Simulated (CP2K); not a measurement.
# Near-edge X-ray absorption of malononitrile by TDDFT

Aim: the absorption lines of gas-phase malononitrile (C K and N K edges), atom by atom, and how they depend on functional, basis and the core-level correction.

Main program and level: CP2K 2026.2; linear-response TDDFT with core-valence separation, all-electron GAPW.

### Step 1. The structure

Bond lengths: N1–C2 1.161 Å, C2–C3 1.464 Å, C3–C4 1.464 Å, C4–N5 1.161 Å, C3–H6 1.096 Å, C3–H7 1.096 Å. Angles: N1–C2–C3 178.6°, C2–C3–C4 112.9°, C2–C3–H6 109.3°, C2–C3–H7 109.3°, C4–C3–H6 109.3°, C4–C3–H7 109.3°, H6–C3–H7 106.5°, C3–C4–N5 178.6°.

### Step 2. Geometry

The start structure is a rough guess, built from the bonding pattern.

Input file run.inp:

```
&GLOBAL
  PROJECT mol
  RUN_TYPE GEO_OPT
  PRINT_LEVEL LOW
&END GLOBAL
&MOTION
  &GEO_OPT
    OPTIMIZER BFGS
    MAX_ITER 60
    MAX_FORCE 6.0E-4
    MAX_DR 6.0E-3
    RMS_DR 3.0E-3
  &END GEO_OPT
&END MOTION
&FORCE_EVAL
  &DFT
    BASIS_SET_FILE_NAME BASIS_MOLOPT_UZH
    POTENTIAL_FILE_NAME POTENTIAL_UZH
    CHARGE 0
    &MGRID
      CUTOFF 320
      REL_CUTOFF 40
    &END MGRID
    &SCF
      EPS_SCF 1.0E-6
      MAX_SCF 60
    &END SCF
    &XC
      &XC_FUNCTIONAL PBE
      &END XC_FUNCTIONAL
    &END XC
  &END DFT
  &SUBSYS
    &CELL
      ABC 12 12 12
      PERIODIC XYZ
    &END CELL
    &TOPOLOGY
      &CENTER_COORDINATES
      &END CENTER_COORDINATES
    &END TOPOLOGY
    &COORD
      N    -2.203000    0.976300    0.002800
      C    -1.220200    0.358700    0.005000
      C    -0.000200   -0.451200    0.008500
      C     1.220500    0.357000   -0.018500
      N     2.204000    0.973300   -0.039600
      H     0.007900   -1.090500    0.898700
      H    -0.009000   -1.123700   -0.856900
    &END COORD
    &KIND N
      BASIS_SET TZV2P-MOLOPT-PBE-GTH-q5
      POTENTIAL GTH-PBE-q5
    &END KIND
    &KIND C
      BASIS_SET TZV2P-MOLOPT-PBE-GTH-q4
      POTENTIAL GTH-PBE-q4
    &END KIND
    &KIND H
      BASIS_SET TZV2P-MOLOPT-PBE-GTH-q1
      POTENTIAL GTH-PBE-q1
    &END KIND
  &END SUBSYS
&END FORCE_EVAL
```

Run with:

```sh
$ OMP_NUM_THREADS=2 cp2k.psmp -i run.inp -o run.out
```

Numbers of over 12 decimals in the logs are rounded to 6 here.

Output:

```text
 [... set-up and first SCF ...]
    19 DIIS/Diag.  0.28E-06    0.7     0.00000021       -38.0785910862 -6.00E-12
  *** SCF run converged in    19 steps ***
  Electronic density on regular grids:        -23.9999999999        0.0000000001
  Core density on regular grids:               23.9999999985       -0.0000000015
  Total charge density on r-space grids:       -0.0000000015
  Total charge density g-space grids:          -0.0000000015
  Overlap energy of the core charge distribution:               1.31465e-05
[...]
Total charge density on r-space grids:       -0.0000000013
  Total charge density g-space grids:          -0.0000000013
  Overlap energy of the core charge distribution:               1.27847e-05
  Self energy of the core charge distribution:                -92.502779
  Core Hamiltonian energy:                                     27.640142
  Hartree energy:                                              37.560820
  Exchange-correlation energy:                                -10.777070
  Total energy:                                               -38.078875
 ENERGY| Total FORCE_EVAL ( QS ) energy [hartree]            -38.078875
```

Wall time 87 s (2 threads of Arm Neoverse V1, shared host); peak memory 0.99 GiB; 2.7 min of CPU time.

The optimisation converged. Bond lengths (Å): N1–C2 1.162, C2–C3 1.465, C3–C4 1.465, C4–N5 1.162, C–H 1.101.

### Step 3. C K edge, PBEh(45%), aug-cc-pVDZ

One atom of each bonding pattern is excited: C2 (bonded to C and N), counted 2 times and C3 (bonded to 2 C and 2 H).

Input file run.inp:

```
&GLOBAL
  PROJECT mol
  RUN_TYPE ENERGY
  PRINT_LEVEL LOW
&END GLOBAL
&FORCE_EVAL
  &DFT
    BASIS_SET_FILE_NAME EMSL_BASIS_SETS
    POTENTIAL_FILE_NAME POTENTIAL
    AUTO_BASIS RI_XAS MEDIUM
    CHARGE 0
    &MGRID
      CUTOFF 300
      REL_CUTOFF 50
      NGRIDS 5
    &END MGRID
    &QS
      METHOD GAPW
    &END QS
    &POISSON
      PERIODIC NONE
      PSOLVER WAVELET
    &END POISSON
    &SCF
      SCF_GUESS ATOMIC
      EPS_SCF 1.0E-07
      MAX_SCF 60
    &END SCF
    &XC
      &XC_FUNCTIONAL
        &HYB_GGA_XC_PBEH
          _BETA 0.45
        &END HYB_GGA_XC_PBEH
      &END XC_FUNCTIONAL
      &HF
        FRACTION 0.45
        &MEMORY
          MAX_MEMORY 3000
        &END MEMORY
      &END HF
    &END XC
    &XAS_TDP
      &DONOR_STATES
        DEFINE_EXCITED BY_INDEX
        ATOM_LIST 2 3
        STATE_TYPES 1s 1s
        N_SEARCH 5
        LOCALIZE
      &END DONOR_STATES
      TAMM_DANCOFF T
      N_EXCITED 30
      GRID C 150 200
      &KERNEL
        RI_REGION 3
        &XC_FUNCTIONAL
          &HYB_GGA_XC_PBEH
            _BETA 0.45
          &END HYB_GGA_XC_PBEH
        &END XC_FUNCTIONAL
        &EXACT_EXCHANGE
          FRACTION 0.45
        &END EXACT_EXCHANGE
      &END KERNEL
    &END XAS_TDP
    &LOCALIZE
    &END LOCALIZE
  &END DFT
  &SUBSYS
    &CELL
      ABC 13 13 13
      PERIODIC NONE
    &END CELL
    &TOPOLOGY
      &CENTER_COORDINATES
      &END CENTER_COORDINATES
    &END TOPOLOGY
    &COORD
      N    -2.185467    0.994303   -0.018480
      C    -1.215252    0.355273   -0.012393
      C    -0.000091   -0.462041    0.007283
      C     1.216769    0.353329   -0.005124
      N     2.186780    0.992751   -0.016070
      H    -0.006831   -1.096580    0.907398
      H     0.004093   -1.137035   -0.862613
    &END COORD
    &KIND N
      BASIS_SET aug-cc-pVDZ
      POTENTIAL ALL
    &END KIND
    &KIND C
      BASIS_SET aug-cc-pVDZ
      POTENTIAL ALL
    &END KIND
    &KIND H
      BASIS_SET aug-cc-pVDZ
      POTENTIAL ALL
    &END KIND
  &END SUBSYS
&END FORCE_EVAL
```

Output:

```text
[banner, memory and clock lines left out]
 [... set-up lines ...]
 [... banner ...]
 TOTAL NUMBERS AND MAXIMUM NUMBERS
  Total number of            - Atomic kinds:                                   3
                             - Atoms:                                          7
                             - Shell sets:                                    50
                             - Shells:                                        55
                             - Primitive Cartesian functions:                 99
                             - Cartesian basis functions:                    143
                             - Spherical basis functions:                    133
  Maximum angular momentum of the orbital basis functions:                     2
 SCF PARAMETERS         Density guess:                                    ATOMIC
                        max_scf:                                              60
                        max_scf_history:                                       0
                        max_diis:                                              4
                        eps_scf:                                        1.00E-07
                        eps_scf_history:                                0.00E+00
                        eps_diis:                                       1.00E-01
                        eps_eigval:                                     1.00E-05
                        level_shift [a.u.]:                             0.000000
                        Mixing method:                           DIRECT_P_MIXING
                        No outer SCF
 Extrapolation method: initial_guess
 Number of electrons:                                                         34
 Number of occupied orbitals:                                                 17
 Number of molecular orbitals:                                                17
 Number of orbital functions:                                                133
 Number of independent orbital functions:                                    133
 SCF WAVEFUNCTION OPTIMIZATION
  Step     Update method      Time    Convergence         Total energy    Change
     1 P_Mix/Diag. 0.40E+00    6.4     0.57506147      -225.7508519810 -2.26E+02
     2 P_Mix/Diag. 0.40E+00    1.9     0.37768097      -225.1914756244  5.59E-01
     3 P_Mix/Diag. 0.40E+00    1.9     0.19203582      -224.9547742927  2.37E-01
     4 P_Mix/Diag. 0.40E+00    1.8     0.12399221      -224.8491028326  1.06E-01
     5 P_Mix/Diag. 0.40E+00    1.8     0.08285183      -224.7991137382  5.00E-02
     6 DIIS/Diag.  0.53E-02    1.8     0.07951147      -224.7741090620  2.50E-02
     7 DIIS/Diag.  0.22E-02    1.8     0.00213945      -224.7441034906  3.00E-02
     8 DIIS/Diag.  0.24E-02    1.8     0.00211364      -224.7441059496 -2.46E-06
     9 DIIS/Diag.  0.34E-02    1.8     0.00113903      -224.7441037655  2.18E-06
    10 DIIS/Diag.  0.11E-03    1.8     0.00019343      -224.7441091785 -5.41E-06
    11 DIIS/Diag.  0.15E-04    1.8     0.00001367      -224.7441092018 -2.34E-08
    12 DIIS/Diag.  0.28E-05    1.9     0.00000172      -224.7441092022 -3.29E-10
    13 DIIS/Diag.  0.11E-05    1.8     0.00000123      -224.7441092022 -7.42E-12
    14 DIIS/Diag.  0.11E-05    1.8     0.00000040      -224.7441092022 -1.17E-12
    15 DIIS/Diag.  0.37E-06    1.8     0.00000013      -224.7441092022 -3.98E-13
    16 DIIS/Diag.  0.13E-06    1.8     0.00000005      -224.7441092022 -1.42E-13
  *** SCF run converged in    16 steps ***
  Electronic density on regular grids:        -24.6977074083        9.3022925917
  Core density on regular grids:               34.0000000000       -0.0000000000
  Hard and soft densities (Lebedev):         -148.9233448850     -139.6210520160
  Total Rho_soft + Rho1_hard - Rho1_soft      -34.0000002773
  Total charge density (r-space):              -0.0000002773
  Total Rho_soft + Rho0_soft (g-space):        -0.0000003196
  Overlap energy of the core charge distribution:               5.01727e-05
  Self energy of the core charge distribution:               -185.758341
  Core Hamiltonian energy:                                    -36.389683
  Hartree energy:                                              70.202429
  Exchange-correlation energy:                                 -6.624563
  Hartree-Fock Exchange energy:                               -13.190348
  GAPW| Exc from hard and soft atomic rho1:                   -10.584873
  GAPW| local Eh = 1 center integrals:                        -42.398780
  Total energy:                                              -224.744109
  !===========================================================================!
  !                              XAS TDP                                      !
  !    Starting TDDFPT driven X-rays absorption spectroscopy calculations     !
  !===========================================================================!
  # Create and initialize the XAS_TDP environment
 LOCALIZE| The spread relative to a set of orbitals is computed
 LOCALIZE| Orbitals to be localized: Those with index between          1 and        5
 LOCALIZE| Spread defined by the Berry phase operator
 LOCALIZE| Optimal unitary transformation generated by Jacobi algorithm
  XAS_TDP| Reference calculation: Restricted Closed-Shell Kohn-Sham
  XAS_TDP| Tamm-Dancoff Approximation (TDA): On
  XAS_TDP| Transition Dipole Representation: VELOCITY
  XAS_TDP| EPS_PGF_XAS: 1.0E-05 (= EPS_PGF_ORB)
  XAS_TDP| EPS_FILTER: 1.0E-10
  XAS_TDP| Radial Grid(s) Info: Kind,  na,  nr
                                   C, 150, 200
  XAS_TDP| RI Region's Radius:  3.00 Ang
  XAS_TDP| XC Kernel Functional(s) used for the kernel:
 [... set-up lines ...]
  XAS_TDP| Exact Exchange Kernel: Yes
  EXACT_EXCHANGE| Scale: 0.450
  EXACT_EXCHANGE| Potential : Coulomb
  EXACT_EXCHANGE| EPS_SCREENING: 1.0E-08
  XAS_TDP| Overlap matrix occupation:  1.00
  # Localizing core orbitals for better identification
    Spread Functional     sum_in -w_i ln(|z_in|^2)    sum_in w_i(1-|z_in|^2)
                          sum_in w_i(1-|z_in|^2)/n
    Initial Spread (Berry) :                 1.0499000554        1.0423733495
                                             0.2084746699
    Localization by iterative Jacobi rotation
    Localization  for spin   1 converged in      2 iterations
    Spread Functional     sum_in -w_i ln(|z_in|^2)    sum_in w_i(1-|z_in|^2)
                          sum_in w_i(1-|z_in|^2)/n
    Total Spread (Berry) :                   0.4371335898        0.4367072127
                                             0.0873414425
  # Diagonalize localized MOs wrt the KS matrix in the subspace of each excited
    atom for better donor state identification.
  # Assign the relevant subset of the    5  lowest energy MOs to excited atoms
                    Associated    Associated        Distance to   MO spread (Ang^2)
  Spin  MO index    atom index     atom kind    MO center (Ang)   -w_i ln(|z_ij|^2)
     1         3             3             C          7.090E-05           2.757E-02
     1         5             2             C          1.682E-05           2.759E-02
  # Integrating the xc kernel on the atomic grids ...
      Excited atom, natoms in RI_REGION:
                 2                    6
                 3                    7
  # Computing the RI 3-center Coulomb integrals ...
  # Computing the RI 3-center Exchange integrals for batch    1(/   1) of 2 atoms of kind: C
  # Start of calculations for donor state of type 1s for atom   2 of kind C
    The following localized MO(s) have been associated with the donor state(s)
    based on the overlap with the components of a minimal STO basis:
                                             Spin   MO index     overlap(sum)
                                                1          5          0.99579
    The next best overlap for spin 1 is 0.00000 for MO with index    1
    Mulliken population analysis retricted to the associated MO(s) yields:
                                                  Spin  MO index     charge
                                                     1         5      0.996
    Calculations done:
    First singlet XAS excitation energy (eV):                282.581761
  # Start of calculations for donor state of type 1s for atom   3 of kind C
    The following localized MO(s) have been associated with the donor state(s)
    based on the overlap with the components of a minimal STO basis:
                                             Spin   MO index     overlap(sum)
                                                1          3          0.99171
    The next best overlap for spin 1 is 0.00000 for MO with index    1
    Mulliken population analysis retricted to the associated MO(s) yields:
                                                  Spin  MO index     charge
                                                     1         3      0.992
    Calculations done:
    First singlet XAS excitation energy (eV):                285.677350
  !===========================================================================!
  !     End of TDDFPT driven X-rays absorption spectroscopy calculations      !
  !===========================================================================!
 ENERGY| Total FORCE_EVAL ( QS ) energy [hartree]           -224.744109
```

The job ended after 42 s (2 threads; peak memory 1.4 GiB).

133 basis functions. The leading line of an atom is its first one with 35 % of the strongest within 2.5 eV of its lowest line over the strength cut. The first lines with a strength over 0.0015, states within 0.01 eV together:

| atom | energy (eV) | states | strength, one atom |
| --- | --- | --- | --- |
| C2 (bonded to C and N), 2 alike | 282.58 | 1 | 0.0529 |
|  | 282.69 | 1 | 0.0551 |
|  | 285.35 | 1 | 0.0030 |
|  | 285.94 | 1 | 0.0101 |
|  | 287.39 | 1 | 0.0030 |
|  | 288.48 | 1 | 0.0048 |
|  | 288.79 | 1 | 0.0034 |
| C3 (bonded to 2 C and 2 H) | 285.68 | 1 | 0.0084 |
|  | 285.74 | 1 | 0.0119 |
|  | 286.62 | 1 | 0.0167 |
|  | 287.70 | 1 | 0.0180 |
|  | 287.97 | 1 | 0.0306 |
|  | 288.25 | 1 | 0.0189 |
|  | 288.48 | 1 | 0.0048 |

On this uncorrected scale the thresholds (GW2X ionisation energy less its shift, from the run below) lie at C2 288.2 and C3 289.3 eV; lines above them are discretised continuum.

Broadened with Gaussians of full width 0.5 eV, alike atoms added (oscillator strength per eV; rows of zeros left out):

| E (eV) | sum | C2 | C3 |
| --- | --- | --- | --- |
| 282.00 | 0.006 | 0.006 | 0.000 |
| 282.25 | 0.084 | 0.084 | 0.000 |
| 282.50 | 0.323 | 0.323 | 0.000 |
| 282.75 | 0.342 | 0.342 | 0.000 |
| 283.00 | 0.100 | 0.100 | 0.000 |
| 283.25 | 0.008 | 0.008 | 0.000 |
| 285.00 | 0.003 | 0.003 | 0.000 |
| 285.25 | 0.014 | 0.010 | 0.004 |
| 285.50 | 0.036 | 0.013 | 0.023 |
| 285.75 | 0.064 | 0.027 | 0.037 |
| 286.00 | 0.054 | 0.038 | 0.016 |
| 286.25 | 0.026 | 0.018 | 0.009 |
| 286.50 | 0.032 | 0.005 | 0.027 |
| 286.75 | 0.027 | 0.001 | 0.026 |
| 287.00 | 0.010 | 0.004 | 0.006 |
| 287.25 | 0.016 | 0.012 | 0.004 |
| 287.50 | 0.038 | 0.011 | 0.027 |
| 287.75 | 0.072 | 0.004 | 0.069 |
| 288.00 | 0.091 | 0.004 | 0.088 |
| 288.25 | 0.078 | 0.012 | 0.066 |
| 288.50 | 0.055 | 0.026 | 0.029 |
| 288.75 | 0.029 | 0.023 | 0.006 |
| 289.00 | 0.010 | 0.010 | 0.001 |
| 289.25 | 0.009 | 0.002 | 0.007 |
| 289.50 | 0.040 | 0.002 | 0.038 |
| 289.75 | 0.074 | 0.004 | 0.070 |
| 290.00 | 0.065 | 0.004 | 0.061 |
| 290.25 | 0.066 | 0.008 | 0.058 |
| 290.50 | 0.055 | 0.016 | 0.039 |
| 290.75 | 0.024 | 0.014 | 0.009 |
| 291.00 | 0.018 | 0.018 | 0.001 |
| 291.25 | 0.025 | 0.024 | 0.000 |
| 291.50 | 0.019 | 0.017 | 0.002 |
| 291.75 | 0.016 | 0.013 | 0.004 |
| 292.00 | 0.014 | 0.009 | 0.004 |
| 292.25 | 0.027 | 0.024 | 0.003 |
| 292.50 | 0.041 | 0.038 | 0.003 |
| 292.75 | 0.036 | 0.017 | 0.019 |
| 293.00 | 0.038 | 0.002 | 0.036 |
| 293.25 | 0.022 | 0.002 | 0.020 |
| 293.50 | 0.013 | 0.009 | 0.004 |
| 293.75 | 0.017 | 0.016 | 0.000 |
| 294.00 | 0.009 | 0.008 | 0.000 |
| 294.25 | 0.003 | 0.003 | 0.000 |

### Step 4. GW2X correction, C K edge

Changed: GW2X switched on. The orbitals of the earlier run with this functional and basis are copied in, so most of the SCF is skipped.

Changes to run.inp since step 3:

```diff
@@ -24,3 +24,3 @@
     &SCF
-      SCF_GUESS ATOMIC
+      SCF_GUESS RESTART
       EPS_SCF 1.0E-07
@@ -63,2 +63,4 @@
       &END KERNEL
+      &GW2X
+      &END GW2X
     &END XAS_TDP
```

Output:

```text
 [... SCF ...]
 Total energy:                                              -224.744109
 [...]
  # Start of calculations for donor state of type 1s for atom   2 of kind C
    The following localized MO(s) have been associated with the donor state(s)
    based on the overlap with the components of a minimal STO basis:
                                             Spin   MO index     overlap(sum)
                                                1          5          0.99579
    The next best overlap for spin 1 is 0.00000 for MO with index    1
    Mulliken population analysis retricted to the associated MO(s) yields:
                                                  Spin  MO index     charge
                                                     1         5      0.996
    - GW2X correction for donor MO with spin  1 and MO index    5:
                             iteration                convergence (eV)
                                     1                       11.005095
                                     2                        1.470501
                                     3                        0.012063
                                     4                        0.000001
      Final GW2X shift for this donor MO (eV):   6.642064
    Calculations done:
    First singlet XAS excitation energy (eV):                289.223824
    Ionization potentials for XPS (GW2X):                    294.809703
  # Start of calculations for donor state of type 1s for atom   3 of kind C
    The following localized MO(s) have been associated with the donor state(s)
    based on the overlap with the components of a minimal STO basis:
                                             Spin   MO index     overlap(sum)
                                                1          3          0.99171
    The next best overlap for spin 1 is 0.00000 for MO with index    1
    Mulliken population analysis retricted to the associated MO(s) yields:
                                                  Spin  MO index     charge
                                                     1         3      0.992
    - GW2X correction for donor MO with spin  1 and MO index    3:
                             iteration                convergence (eV)
                                     1                       11.411510
                                     2                        1.314826
                                     3                        0.008498
      Final GW2X shift for this donor MO (eV):   6.348882
    Calculations done:
    First singlet XAS excitation energy (eV):                292.026230
    Ionization potentials for XPS (GW2X):                    295.682109
  !===========================================================================!
  !     End of TDDFPT driven X-rays absorption spectroscopy calculations      !
  !===========================================================================!
 ENERGY| Total FORCE_EVAL ( QS ) energy [hartree]           -223.656210
```

The job ended after 16 s (2 threads; peak memory 1.4 GiB).

The closing ENERGY line (-223.656 Ha) differs from the SCF total energy (-224.744 Ha); it is printed after the GW2X step and isn't used here.

Against PBEh(45%) in aug-cc-pVDZ, the leading lines move by +6.64 eV (C2, to 289.22) and +6.35 eV (C3, to 292.09).

| atom | GW2X shift (eV) | core ionisation energy (eV) | leading line (eV) | term value (eV) |
| --- | --- | --- | --- | --- |
| C2 | 6.64 | 294.81 | 289.22 | 5.59 |
| C3 | 6.35 | 295.68 | 292.09 | 3.59 |

(Continued in part 2 of 3.)

[Banner, clock and machine lines of the logs are left out without a mark of their own.]

[Logs are printed without paths, hosts, clocks, repeated set-up lines and the standing remarks that a program may print on its own settings, such as how far it seeks lower states.]

[Hosts, paths, dates, database ids (printed as entryN), source tags and the programs' standing remarks are cut or masked in the printed files.]
